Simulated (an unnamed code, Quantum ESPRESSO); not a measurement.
Records of electronic-structure calculations.

```cif
data_tizn
_symmetry_space_group_name_H-M 'P-6m2'
_symmetry_Int_Tables_number 187
_cell_length_a 2.6548
_cell_length_b 2.6548
_cell_length_c 4.7044
_cell_angle_alpha 90.000
_cell_angle_beta 90.000
_cell_angle_gamma 120.000
_cell_volume 28.71
loop_
_atom_site_label
_atom_site_type_symbol
_atom_site_symmetry_multiplicity
_atom_site_Wyckoff_symbol
_atom_site_fract_x
_atom_site_fract_y
_atom_site_fract_z
_atom_site_occupancy
Ti1 Ti 1 c 0.33333 0.66667 0.00000 1
Zn1 Zn 1 f 0.66667 0.33333 0.50000 1
_calc_subject 'TiZn in the Bh ordering: electron–phonon coupling with Quantum ESPRESSO'
_calc_method 'DFT LDA, scalar-relativistic, plane waves, PAW (and 1 further level or step)'
_calc_program 'unnamed code and Quantum ESPRESSO 7.5'
_calc_settings_of_one_run 'cutoff 420 eV, 8×8×4 k-mesh, cold occupations, smearing width 0.2 eV, 12×12×8 scattering mesh, electron occupations off, 2×2×2 q-mesh'
_calc_notes 'The structure was built from a prototype and need not be the compound’s stable phase. The program’s warnings: phonon interpolation lacks quadrupole term. The resistivity is not converged: the component that moves most changes by 16 % between the two finest meshes at 300 K. The structure is a hand-built model. In the run quoted no mode is imaginary at the wavevectors of the 2×2×2 mesh; wavevectors off that mesh are interpolated. Only scattering by harmonic phonons counts; impurities, grain boundaries and thermal expansion are left out. The structure was built by hand as an ordered model, and its stability against other phases was not tested.'
_calc_run 'LDA, q 2×2×2, k 8×8×4, scattering 12×12×8 (cold smearing of 0.2 eV)'
_calc_coupling_constant_lambda '0.451'
_calc_log_mean_phonon_energy_omega_log '18.7 meV'
_calc_states_at_the_fermi_level '0.424 states/eV/spin/cell'
_calc_resistivity_at_300_k '24.1, 24.1, 39.4 μΩ cm (xx, yy, zz)'
_calc_drude_plasma_energy '4.44, 4.44, 3.37 eV (xx, yy, zz)'
_calc_resistivity_times_mean_free_path '13.4, 13.4, 18.9 × 10⁻¹⁶ Ω m² (xx, yy, zz)'
_calc_hall_coefficient_at_300_k '-5.1, -5.1, -22 (field along x, y, z) × 10⁻¹¹ m³/C'
_calc_change_between_its_two_finest_scattering_meshes 'λ 68 %, resistivity at 300 K 16 %'
_calc_time_of_that_run '41 s'
_calc_coupling_lambda_by_gaussian_sums_at_0p2_ev_quantum_espresso_gbrv_cutoff_707_ev_q_2x2x2_k_10x10x4 '0.920'
```

Wall times in the study that this comes from, which may hold more runs than are used here (LDA, TiZn, 2 atoms), on shared hosts:

| program | run | k-mesh | cutoff | q-mesh | dense mesh | hardware | runs | wall time |
| --- | --- | --- | --- | --- | --- | --- | --- | --- |
| unnamed code | SCF | 9×9×4 | 420 eV | – | – | 4 threads of Arm Neoverse V2 | 1 | 0.66 s |
| unnamed code | cell relaxation | 9×9×4 | 420 eV | – | – | 4 threads of Arm Neoverse V2 | 1 | 3 s |
| unnamed code | cell relaxation | 12×12×6 | 420 eV | – | – | 4 threads of Arm Neoverse V2 | 2 | 4 to 4.3 s each |
| unnamed code | DFPT phonons and electron-phonon coupling | 8×8×4 | 420 eV | 2×2×2 | 12×12×8 | 4 threads of Arm Neoverse V2 | 1 | 41 s |

Each time is that of one step. Some steps read the files of earlier runs, which need not all be listed here.

[Logs are printed without paths, hosts, clocks, repeated set-up lines and the standing remarks that a program may print on its own settings, such as how far it seeks lower states.]

[Hosts, paths, dates, database ids (printed as entryN), source tags and the programs' standing remarks are cut or masked in the printed files.]
